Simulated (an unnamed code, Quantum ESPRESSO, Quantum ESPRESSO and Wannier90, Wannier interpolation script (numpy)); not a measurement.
# Berry curvature and Hall response of 1 ML Ni on Pt(111), fcc site, 1 substrate layers

Aim: the intrinsic anomalous Hall and Nernst conductivities of 1 ML Ni on Pt(111), fcc site, 1 substrate layers, and how far they are converged.

Calculated with Quantum ESPRESSO and Wannier90; PBE, plane waves, spinors with spin–orbit coupling; Wannier interpolation.

### 1. Starting point

The cell holds 2 atoms: 1 Pt and 1 Ni. Its edges and angles: a = 2.773 Å, b = 2.773 Å, c = 16.082 Å, α = 90.0°, β = 90.0°, γ = 120.0°. pseudomorphic film on the measured substrate lattice, hard-sphere layer spacings, unrelaxed, 14 A of vacuum. Vacuum lies along c.

 

### 2. SCF on spinors

Anomalous and spin Hall currents need spin–orbit coupling here, so the states are spinors from the start. The run fixes the density and the energy scale for the windows of the Wannier step. With the coupling on, the direction of the moments lowers the symmetry and decides which components may be finite.

Starting order: parallel moments, majority spin along (0.00, 0.00, 1.00).

Input file scf.in:

```
&control
  calculation = 'scf', prefix = 'w', outdir = './tmp', pseudo_dir = './pseudo'
/
&system
  ibrav = 0, nat = 2, ntyp = 2
  ecutwfc = 83
  occupations = 'smearing', smearing = 'fd', degauss = 0.003675
  nbnd = 55
  noncolin = .true., lspinorb = .true.
  starting_magnetization(2) = 0.083, angle1(2) = 0.0000, angle2(2) = 0.0000
/
&electrons
  conv_thr = 1e-09, mixing_beta = 0.4, mixing_mode = 'plain', electron_maxstep = 100
/
CELL_PARAMETERS angstrom
 2.77313100 0.00000000 0.00000000
 -1.38656600 2.40160200 0.00000000
 0.00000000 0.00000000 16.08216900
ATOMIC_SPECIES
 Pt 1.0 Pt.upf
 Ni 1.0 Ni.upf
ATOMIC_POSITIONS crystal
 Pt 0.00000000 0.00000000 0.43526500
 Ni 0.66666700 0.33333300 0.56473500
K_POINTS automatic
 9 9 1 0 0 0
```

Started as:

```bash
> OMP_NUM_THREADS=1 mpirun -n 2 pw.x -nk 2 -in scf.in > scf.out
```

Log:

```text
[excerpt: banner, timings and solver notes left out]
Program PWSCF v.7.5 starts
     bravais-lattice index     =            0
     lattice parameter (alat)  =       5.2405  a.u.
     unit-cell volume          =     722.7908 (a.u.)^3
     number of atoms/cell      =            2
     number of atomic types    =            2
     number of electrons       =        36.00
     number of Kohn-Sham states=           55
     kinetic-energy cutoff     =      83.0000  Ry
     charge density cutoff     =     332.0000  Ry
     scf convergence threshold =      1.0E-09
     mixing beta               =       0.4000
     number of iterations used =            8  plain     mixing
     Exchange-correlation= PBE
                           (   1   4   3   4   0   0   0)
     Noncollinear calculation with spin-orbit
     celldm(1)=   5.240458  celldm(2)=   0.000000  celldm(3)=   0.000000
     celldm(4)=   0.000000  celldm(5)=   0.000000  celldm(6)=   0.000000
     crystal axes: (cart. coord. in units of alat)
               a(1) = (   1.000000   0.000000   0.000000 )
               a(2) = (  -0.500000   0.866025   0.000000 )
               a(3) = (   0.000000   0.000000   5.799282 )
     reciprocal axes: (cart. coord. in units 2 pi/alat)
               b(1) = (  1.000000  0.577350 -0.000000 )
[... cut ...]
     estimated scf accuracy    <          3.5E-09 Ry
     total magnetization       =     0.00    -0.00     1.08 Bohr mag/cell
     absolute magnetization    =     1.23 Bohr mag/cell
     iteration # 65     ecut=    83.00 Ry     beta= 0.40
     total energy              =    -597.06323392 Ry
     estimated scf accuracy    <          6.1E-09 Ry
     total magnetization       =    -0.00     0.00     1.08 Bohr mag/cell
     absolute magnetization    =     1.23 Bohr mag/cell
     iteration # 66     ecut=    83.00 Ry     beta= 0.40
     total energy              =    -597.06323451 Ry
     estimated scf accuracy    <          6.0E-09 Ry
     total magnetization       =    -0.00     0.00     1.08 Bohr mag/cell
     absolute magnetization    =     1.23 Bohr mag/cell
     iteration # 67     ecut=    83.00 Ry     beta= 0.40
     total energy              =    -597.06323444 Ry
     estimated scf accuracy    <          6.1E-09 Ry
     total magnetization       =    -0.00    -0.00     1.08 Bohr mag/cell
     absolute magnetization    =     1.23 Bohr mag/cell
     iteration # 68     ecut=    83.00 Ry     beta= 0.40
     total energy              =    -597.06323376 Ry
     estimated scf accuracy    <          5.7E-09 Ry
     total magnetization       =    -0.00     0.00     1.08 Bohr mag/cell
     absolute magnetization    =     1.23 Bohr mag/cell
     iteration # 69     ecut=    83.00 Ry     beta= 0.40
     iteration # 69     ecut=    83.00 Ry     beta= 0.40
```

Elapsed: 20 min, on 2 MPI ranks of Arm Neoverse V2, shared host.

The run was cut off at its time limit.

### 3. Summary of results

| Quantity | Value |
| --- | --- |
| Hall conductivities | none obtained |

What this shows: The self-consistent run was stopped at its time limit, so no Wannier model was built.

[Logs and program files are shortened in this print: banners, set-up blocks, solver, clock and traceback lines can be left out without a mark of their own.]

[Logs are printed without paths, hosts, clocks, repeated set-up lines and the standing remarks that a program may print on its own settings, such as how far it seeks lower states.]

[Hosts, paths, dates, database ids (printed as entryN), source tags and the programs' standing remarks are cut or masked in the printed files.]

[Where a cell is said to come from a database of computed structures, the database is the Materials Project.]

[Lattice constants of own cells that a recipe calls measured were typed without a cited source.]
